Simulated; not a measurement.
# Al(100) / 3 layers Pd(100) / Al(100): resistance against film thickness

How does the resistance across the layers grow with the film in Al(100) / 3 layers Pd(100) / Al(100)?

Program: an electronic-structure code. Level of theory: plane-wave DFT, PBE, PAW files; ballistic transport by layer matching (Landauer), zero bias. Results are calculated unless marked as measured.

## 1. The starting structure

The cell holds 11 atoms: 8 Al and 3 Pd. Its edges and angles: a = 2.862 Å, b = 2.862 Å, c = 21.674 Å, α = 86.2°, β = 86.2°, γ = 90.0°. It derives from Al and Pd. Regions: lead, 8 atoms (8 Al); films, 3 atoms (3 Pd). The structure is stacked along c, and the current runs across the ab planes.

Coordinates:

```cif
data_structure
_symmetry_space_group_name_H-M 'P 1'
_symmetry_Int_Tables_number 1
_cell_length_a 2.8623
_cell_length_b 2.8623
_cell_length_c 21.6742
_cell_angle_alpha 86.214
_cell_angle_beta 86.214
_cell_angle_gamma 90.000
_cell_volume 176.80
loop_
_atom_site_label
_atom_site_type_symbol
_atom_site_fract_x
_atom_site_fract_y
_atom_site_fract_z
_atom_site_occupancy
Al1 Al 0.97655 0.97655 0.04690 1
Al2 Al 0.42966 0.42966 0.14069 1
Al3 Al 0.88276 0.88276 0.23448 1
Al4 Al 0.33586 0.33586 0.32827 1
Pd5 Pd 0.79161 0.79161 0.41678 1
Pd6 Pd 0.25000 0.25000 0.50000 1
Pd7 Pd 0.70839 0.70839 0.58322 1
Al8 Al 0.16414 0.16414 0.67173 1
Al9 Al 0.61724 0.61724 0.76552 1
Al10 Al 0.07034 0.07034 0.85931 1
Al11 Al 0.52345 0.52345 0.95310 1
```

## 2. With 3 layers

The film is laid into the lead at the lead's in-plane lattice, and the cell closes on the lead's own image. The mesh across the current, 26×26, is finer than the density's, because channels open and close sharply across the zone. Energies from -1 to 1 eV in steps of 0.036 eV cover the slope of the Fermi function at 300 K, so the program can form a conductance.

Input file input.yaml:

```yaml
crystal:
  lattice:
    - [2.862347037, 0.0, 0.0]
    - [0.0, 2.862347037, 0.0]
    - [1.4311735185, 1.4311735185, 21.579519205]
  atoms:
    - { symbol: Al, position: [0.9765520147, 0.9765520147, 0.0468959707] }
    - { symbol: Al, position: [0.429656044, 0.429656044, 0.1406879121] }
    - { symbol: Al, position: [0.8827600733, 0.8827600733, 0.2344798534] }
    - { symbol: Al, position: [0.3358641026, 0.3358641026, 0.3282717948] }
    - { symbol: Pd, position: [0.7916107448, 0.7916107448, 0.4167785103] }
    - { symbol: Pd, position: [0.25, 0.25, 0.5] }
    - { symbol: Pd, position: [0.7083892552, 0.7083892552, 0.5832214897] }
    - { symbol: Al, position: [0.1641358974, 0.1641358974, 0.6717282052] }
    - { symbol: Al, position: [0.6172399267, 0.6172399267, 0.7655201466] }
    - { symbol: Al, position: [0.070343956, 0.070343956, 0.8593120879] }
    - { symbol: Al, position: [0.5234479853, 0.5234479853, 0.9531040293] }
kpoints:
  mp_grid: { grid: [13, 13, 2] }
hamiltonian:
  xc: pbe
scf:
  occupations: { method: fermi_dirac, width: 0.1 }
output:
  transmission: { leads: [[0, 1]], kmesh: [26, 26], e_range: [-1.0, 1.0], de: 0.036 }
  write_potential: true
  write_density: true
  volumetric_format: npy
  elf: true
```

Run with:

```sh
$ dft run input.yaml --threads 4 --pin off --max-ram 8192MiB --backend cpu --events-out ev --progress --plain --runs-dir out
```

Numbers of over 12 decimals in the logs are rounded to 6 here.

The program printed:

```text
Warning: crystal.symmetry: narrowed to the stabiliser of the k-point mesh — unitary ops 16 → 4; excluded 12 operations that carry a point of the 13×13×2 mesh (shift [0, 0, 0]) off the mesh (the run samples exactly the mesh kpoints.mp_grid names, as under crystal.symmetry.detect: false, and its converged state has the mesh's symmetry, not the crystal's; ε∞, the Born charges and the force constants of a linear response (`dielectric:` by the response, `phonons.method: dfpt`) are averaged over those of the crystal's operations that the state keeps within a tolerance, where `mesh_tensors`, `unaveraged_element` or `gamma_mean_max_change_ev_ang2` stands beside them; [rest of the remark cut]
Engine: dft, x86_64-unknown-linux-gnu
Pseudopotentials: kind: paw
Pseudopotential: Al, paw, valence charge 3, recommended cutoff 420 eV (normal), Al.paw
Pseudopotential: Pd, paw, valence charge 18, recommended cutoff 420 eV (normal), Pd.paw
Functional definition: PBE
  parameter kappa = 0.804
  parameter beta = 0.066725
  exchange = pbe_x(kappa = kappa, mu = beta*pi^2/3)
  correlation = pbe_c(beta = beta)
Crystal: 11 atoms, lattice volume = 176.802 Å³
Basis set: ecut = 420 eV, 3461 PW (Γ)
Bands: 50, of which v1, the nominal top of the filled ones, is band 39 counted from 1 (38 counted from 0)
Symmetry: 4 space group operations
k-points: 98 of 338
Non-local potential: Al, projectors of the file, l = 0: 2, l = 1: 2, l = 2: 1
Non-local potential: Pd, projectors of the file, l = 0: 2, l = 1: 2, l = 2: 2, l = 3: 1
PAW form: soft (Blöchl's): semilocal exchange-correlation on the pseudo side does not see the compensation charge
PAW one-centre angular grid: Al, 110 points (default); XC on 64 Gauss nodes
PAW one-centre angular grid: Pd, 590 points (default); XC on 64 Gauss nodes
Initial density: superposition of atomic densities (neutral atoms: chi_scale 0, normalization atom), corrected by the library's trained network
Initial wavefunctions: pseudopotential atomic-orbital guess
Functional: x = pbe(κ = 0.804, μ = 0.219515), c = pbe(β = 0.066725)
SCF iter   1: F=—  HF=-25220.364683 eV  |F-HF|=—  |Δ(HF+E_count)|=         —  Δρ=3.22e-3  dr2=4.95e-2  ethr=1.77e-3  ⟨swp⟩=7.4  Hψ=20961  notcnv=0  defer=22
preconditioner: auto → Kerker (q_TF=auto, 2.380 Å⁻¹)  [metal: Δε(μ)=0.038 eV  Ē_g=6.170 eV  σ=0.100 eV  W_gap=0.10  n_scr=40 (ndim 8)  ℏωp=20.5 eV  f_vac=0.000  D(μ)=5.02/eV (n_scr^D=30)]
SCF iter   2: F=—  HF=-25220.364218 eV  |F-HF|=—  |Δ(HF+E_count)|=   4.66e-4  Δρ=1.38e-3  dr2=2.43e-2  ethr=6.34e-5  ⟨swp⟩=1.0  Hψ=5685  notcnv=0  defer=27
SCF iter   3: F=—  HF=-25220.363630 eV  |F-HF|=—  |Δ(HF+E_count)|=   5.87e-4  Δρ=5.37e-4  dr2=6.98e-3  ethr=3.12e-5  ⟨swp⟩=1.0  Hψ=4808  notcnv=0  defer=27
SCF iter   4: F=—  HF=-25220.363340 eV  |F-HF|=—  |Δ(HF+E_count)|=   2.91e-4  Δρ=1.40e-4  dr2=4.78e-4  ethr=8.95e-6  ⟨swp⟩=1.0  Hψ=4808  notcnv=0  defer=27
SCF iter   5: F=—  HF=-25220.363330 eV  |F-HF|=—  |Δ(HF+E_count)|=   1.00e-5  Δρ=5.36e-5  dr2=3.65e-5  ethr=6.13e-7  ⟨swp⟩=1.0  Hψ=4811  notcnv=0  defer=27
SCF iter   6: F=—  HF=-25220.363328 eV  |F-HF|=—  |Δ(HF+E_count)|=   1.60e-6  Δρ=2.41e-5  dr2=6.41e-6  ethr=4.67e-8  ⟨swp⟩=1.0  Hψ=4825  notcnv=0  defer=27
SCF iter   7: F=—  HF=-25220.363328 eV  |F-HF|=—  |Δ(HF+E_count)|=   1.70e-7  Δρ=6.44e-6  dr2=5.34e-7  ethr=8.21e-9  ⟨swp⟩=1.0  Hψ=4811  notcnv=0  defer=27
SCF iter   8: F=-25220.363328 eV  HF=-25220.363328 eV  |F-HF|=3.38e-8  |Δ(HF+E_count)|=   1.53e-8  Δρ=1.79e-6  dr2=3.49e-8  ethr=1.28e-10  ⟨swp⟩=5.7  Hψ=9708  notcnv=0
SCF 1 converged in 8 iterations: F = -25220.363328 eV  dr2 = 3.49e-8
  greatest PAW one-centre occupation: 0.999 electrons in one spin orbital (limit 2), on the Pd atom at site 5 (counted from 0), in its partial waves of l = 0
transmission: 551 of 5490 steps passed
transmission: 1099 of 5490 steps passed
[...]
transmission: 5490 of 5490 steps passed
SCF converged after 8 iterations
Free energy (F): -25220.363328 eV
Harris-Foulkes:  -25220.363328 eV  (|F-HF|=3.38e-8)
Internal energy: -25220.188827 eV  (E = F + TS)
E sigma→0 (E₀):  -25220.276077 eV
Entropy (-TS):   -0.174501 eV (-15.864 meV/atom)
Fermi energy:    10.894108 eV
--- Per-component energies (eV) ---
  E_band       = -742.115786
  E_kinetic    = 1724.698443
  E_local      = -53911.916070  (includes V_loc(G=0)·N_el)
  E_nonlocal   = 732.712341
  E_hartree    = 26299.083801
  E_xc         = -824.611312
  E_vxc        = -867.597861  (∫ρ·V_xc dr)
  E_paw        = -14989.630087  (= ΣΔE_a)
  E_vpaw       = -1018.238690  (= ΣTr[D̂ρ^β])
  E_aug_tail   = 0.000581  (compensation charges beyond the density's cutoff)
  E_ewald      = 15749.473475
  E_smearing   = -0.174501  (= −TS)
  E_closure    = -0.000000  (closes the sum)
  Σ components = -25220.363328   (vs F -25220.363328, Δ=0.00e0)
--- Band table (eV; the first three rows and the last of 98) ---
  k-point 0: bands = [... 35 lower, 10.3626, 10.3885, 10.5314, 12.4486, 13.1968, 16.0354, 16.2564, 16.5979, ... 7 higher]
  k-point 1: bands = [... 35 lower, 10.3626, 10.5314, 11.1046, 11.4370, 13.9933, 15.4371, 16.2568, 16.5958, ... 7 higher]
  k-point 2: bands = [... 35 lower, 10.4514, 10.4763, 10.6326, 12.7230, 13.3285, 14.4227, 14.7697, 15.3271, ... 7 higher]
  k-point 97: bands = [... 35 lower, 10.3672, 10.5773, 10.5930, 10.7141, 10.7547, 10.7615, 11.0417, 11.1784, ... 7 higher]
--- Transmission ---
  basis      : 69 plane waves across, 30 finite elements along
  points     : 183, standing for a mesh of 26 x 26
  filling    : by the input's occupations and mesh, since the crystals that have channels conduct as metals do. If one of these is a semiconductor, that mesh has misplaced its level
  energies   : 56 from -1.000000 to 0.980000 eV about the Fermi level, 0.036000 eV apart; the leads are filled to 0.000000 eV, and channels, transmission and decay are at 0.008000 eV
  crystal 0  : Al1, at the sites [0, 1], period 2.0240 Å, over 16.19 Å; its Hamiltonian steps by up to 27.0 meV: too much for a lead, lay more layers or, if its atoms are ordered, name the step of that order
    offset         : up to 0.0000 Å between an atom of the period and one for which it stands
    filled         : 17.0 meV under the level at which it is neutral
    channels       : 1.628698e0 a spin
    conductance    : 1.5290e15 S/m² at 300 K; may be off by some 0.0 % by where its bands' edges are placed, 5.4 % from the k-mesh, 0.1 % from the distance to neutral
    slowest decay  : 0.0268 /Å at (0.5000, 0.4615)
  junction   : crystal 0 to crystal 0, 0.70 to 20.25 Å
    transmission   : 3.790618e-1 a spin
    conductance    : 3.5072e14 S/m² at 300 K (3.4678e14 on every other point, 3.5130e14 on every other energy)
    error estimate : 0.2 % from the energy spacing and 0.0 % from band edges of the leads and from resonances (wavevectors taken as independent; lower de), 10.3 % from the k-mesh, 17.9 % from the steps of its leads' Hamiltonians or their offsets (lay more layers), 1.0 % from the distance to neutral
    resistance     : 2.1973e-3 Ω µm² beyond half of each lead's own
```

Elapsed: 4.8 min, on 4 threads of AMD EPYC 7R43, shared host; peak memory 0.93 GiB.

Reading the cycles: dr2 is the Hartree energy of the density residual (eV), the measure of convergence; HF is the Harris–Foulkes estimate of the energy, which meets the free energy F at convergence.

Numbers from this step:

```yaml
free_energy: -25220.3633 eV
energy_at_zero_smearing: -25220.2761 eV
fermi_energy: 10.89 eV
cell_area: 8.193 Å²
step_of_the_lead_s_potential: 27 meV
ballistic_conductance_of_the_lead: 1.53e15 S/m²
estimated_errors_of_the_lead_s_conductance: 0, 5.4, 0.1 % (band edges, k-mesh, distance from neutral)
lead_conductance_per_cell: 1.617 G₀
conductance_of_the_junction: 3.51e14 S/m²
junction_conductance_per_cell: 0.3709 G₀
estimated_errors_of_the_junction_s_conductance: 0.2, 0, 10.3, 17.9, 1 % (energy step, band edges, k-mesh, leads' steps, distance from neutral)
area_resistance_that_the_stack_adds_contact_term_taken_off_spin_by_spin: 2.197 fΩ m²
```

Per spin. Transmission, zone mean against energy, zero at the Fermi level:

energy (eV), transmission, zone mean and a bar from the least value:
```
   -1.000      0.672 ##############################
   -0.928      0.644 ###########################
   -0.856      0.603 #######################
   -0.784      0.571 #####################
   -0.712      0.511 ###############
   -0.676      0.481 ############
   -0.604      0.433 ########
   -0.532      0.409 #####
   -0.460      0.382 ###
   -0.388      0.361 #
   -0.316      0.375 ##
   -0.244      0.352 
   -0.172      0.381 ###
   -0.100      0.355 
   -0.028      0.361 #
    0.008      0.379 ###
    0.080      0.373 ##
    0.152      0.407 #####
    0.224      0.432 #######
    0.296      0.440 ########
    0.368      0.460 ##########
    0.440      0.464 ###########
    0.512      0.492 #############
    0.584      0.476 ############
    0.656      0.485 ############
    0.692      0.499 ##############
    0.764      0.503 ##############
    0.836      0.531 #################
    0.908      0.535 #################
    0.980      0.551 ###################
```

Per spin. Table of open channels, zone mean, lead by energy, zero at the Fermi level:

| energy (eV) | open channels, zone mean, lead |
| --- | --- |
| -1.000 | 1.54 |
| -0.892 | 1.57 |
| -0.820 | 1.56 |
| -0.712 | 1.56 |
| -0.640 | 1.55 |
| -0.532 | 1.54 |
| -0.424 | 1.52 |
| -0.352 | 1.55 |
| -0.244 | 1.56 |
| -0.136 | 1.55 |
| -0.064 | 1.59 |
| 0.008 | 1.63 |
| 0.044 | 1.63 |
| 0.116 | 1.63 |
| 0.224 | 1.67 |
| 0.332 | 1.74 |
| 0.404 | 1.77 |
| 0.512 | 1.77 |
| 0.620 | 1.77 |
| 0.692 | 1.73 |
| 0.800 | 1.80 |
| 0.872 | 1.80 |
| 0.980 | 1.84 |

Transmission over k1 and k2. At 0.0080 eV from the Fermi level.

Ten even steps from '_' (0.00) to '@' (1.13):
```
__--::__........______..@@%%@@..______........__::--
..::++++++==--::::....--@@##@@--....::::--==++++++::
..__++%%@@%%%%##==__::__________::__==##%%%%@@%%++__
....++@@%%++++____--____..::..____--____++++%%@@++..
....==%%++--__%%______....__....______%%__--++%%==..
....--%%++__________%%++------++%%__________++%%--..
....::##__%%____..**%%++------++%%**..____%%__##::..
____::==______..**%%##==------==##%%**..______==::__
____..__--____**%%##++--::::::--++##%%**____--__..__
____..::____%%%%##++--::::::::::--++##%%%%____::..__
....--____..++++==--::::::--::::::--==++++..____--..
@@@@@@__....------::::::--==--::::::------....__@@@@
@@%%##__::__------::::--==++==--::::------__::__##%%
@@@@@@__....------::::::--==--::::::------....__@@@@
....--____..++++==--::::::--::::::--==++++..____--..
____..::____%%%%##++--::::::::::--++##%%%%____::..__
____..__--____**%%##++--::::::--++##%%**____--__..__
____::==______..**%%##==------==##%%**..______==::__
....::##__%%____..**%%++------++%%**..____%%__##::..
....--%%++__________%%++------++%%__________++%%--..
....==%%++--__%%______....__....______%%__--++%%==..
....++@@%%++++____--____..::..____--____++++%%@@++..
..__++%%@@%%%%##==__::__________::__==##%%%%@@%%++__
..::++++++==--::::....--@@##@@--....::::--==++++++::
__--::__........______..@@%%@@..______........__::--
##__............______..@@@@@@..______............__
```
Columns: k1 (b1) from -0.5 to 0.462; rows upwards: k2 (b2) from -0.5 to 0.462.

Open channels over k1 and k2. At 0.0080 eV from the Fermi level.

Ten even steps from '_' (0.00) to '@' (4.00):
```
__@@@@::++++++++++++++++++++++++++++++++++++++::@@@@
@@@@####::++++++++++++++++++++++++++++++++++::####@@
++::######++++++++::::::::::::::::::++++++++######::
++++::######++::::::::::::::::::::::::::++######::++
++++++++####::::::::::::::::::::::::::::::####++++++
++++++++++::::::::::++++++++++++++::::::::::++++++++
++++++++::::::::++++++++++++++++++++++::::::::++++++
++++++++::::::++::::::::::::::::::::::++::::::++++++
++++++::::::::++::::::::::::::::::::::++::::::::++++
++++++::::::++++::::::::::::::::::::::++++::::::++++
++++++::::::++++::::::::::::::::::::::++++::::::++++
++++++::::::++++::::::::::::::::::::::++++::::::++++
++++++::::::++++::::::::::::::::::::::++++::::::++++
++++++::::::++++::::::::::::::::::::::++++::::::++++
++++++::::::++++::::::::::::::::::::::++++::::::++++
++++++::::::++++::::::::::::::::::::::++++::::::++++
++++++::::::::++::::::::::::::::::::::++::::::::++++
++++++++::::::++::::::::::::::::::::::++::::::++++++
++++++++::::::::++++++++++++++++++++++::::::::++++++
++++++++++::::::::::++++++++++++++::::::::::++++++++
++++++++####::::::::::::::::::::::::::::::####++++++
++++::######++::::::::::::::::::::::::::++######::++
++::######++++++++::::::::::::::::::++++++++######::
@@@@####::++++++++++++++++++++++++++++++++++::####@@
__@@@@::++++++++++++++++++++++++++++++++++++++::@@@@
@@__@@++++++++++++++++++++++++++++++++++++++++++@@__
```
Columns: k1 (b1) from -0.5 to 0.462; rows upwards: k2 (b2) from -0.5 to 0.462.

Valence density in the ca plane at fractional y = 0.070, with atoms of Al within 0.2 Å of it. It is the smooth field of the valence electrons, not physical close to the nuclei.

Ten steps, logarithmic in the rise over the least value, from '0' (0.1 e/Å³) to '9' (6.8 e/Å³), each cell a mean:
```
21001221111221112211123466533343333322222222
22112221111221122211123567532222234432222222
22222222222222222221223456432332234432222222
22222222222222222222222334334554333332222222
22222222222221122222222222235887422222221222
22222222222222222222222222236998532112210122
22112221112222222222222222236898531112200012
21001221111221122222222344334676422222210122
```
Columns run along c (16.0 Å, from fractional 0.00 to 0.74 of the cell), rows up along a (2.9 Å).

ELF in the ca plane at fractional y = 0.070, with atoms of Al within 0.2 Å of it. It is the smooth field of the valence electrons, not physical close to the nuclei.

Ten even steps from '0' (0.05) to '9' (0.64), each cell a mean:
```
83002874346861049865553355322222222235775699
97326986557983259865543466422222223323688899
99889988778997689976664345322222223323578889
99999999999988889987785333222443222224788899
99999999999987789996687422224776322235864699
99889998889987789996587422225787422236610169
85126986678997789987786422225787422236500048
72002875457984379877764333223565322236720168
```
Columns run along c (16.0 Å, from fractional 0.00 to 0.74 of the cell), rows up along a (2.9 Å).

Electrostatic potential energy in the ca plane at fractional y = 0.070, with atoms of Al within 0.2 Å of it. With pseudopotentials it is smooth inside the atoms' cores, unlike the true potential.

Ten even steps from '0' (-13 eV) to '9' (13 eV), each cell a mean:
```
52452589999732225899998622589888998899743368
74223689999742226899998500489999987789987789
87556898888864357888888743689999987789998899
99888998778988788875578887887546898899876789
98889997668999999853358999984001699998632368
86456898778988899853248999982000499998324237
63223799889875568875468999983000499998336427
52552589999742237888888877887213799998423237
```
Columns run along c (16.0 Å, from fractional 0.00 to 0.74 of the cell; values clipped at the 3rd and 97th percentile), rows up along a (2.9 Å).

The lead's potential steps by 27 meV from period to period, which the log calls too much for a lead. The program estimates the junction's conductance to 10 % from the k-mesh, 1 % from the leads' distance from neutral and 18 % from their steps.

By hand: 1/G − 1/G_lead = 1/0.3507 − 1/1.529 = 2.20 fΩ m² with G in 10¹⁵ S/m².

[end of part 1 of 2]

[Logs are printed without paths, hosts, clocks, repeated set-up lines and the standing remarks that a program may print on its own settings, such as how far it seeks lower states.]

[Hosts, paths, dates, database ids (printed as entryN), source tags and the programs' standing remarks are cut or masked in the printed files.]
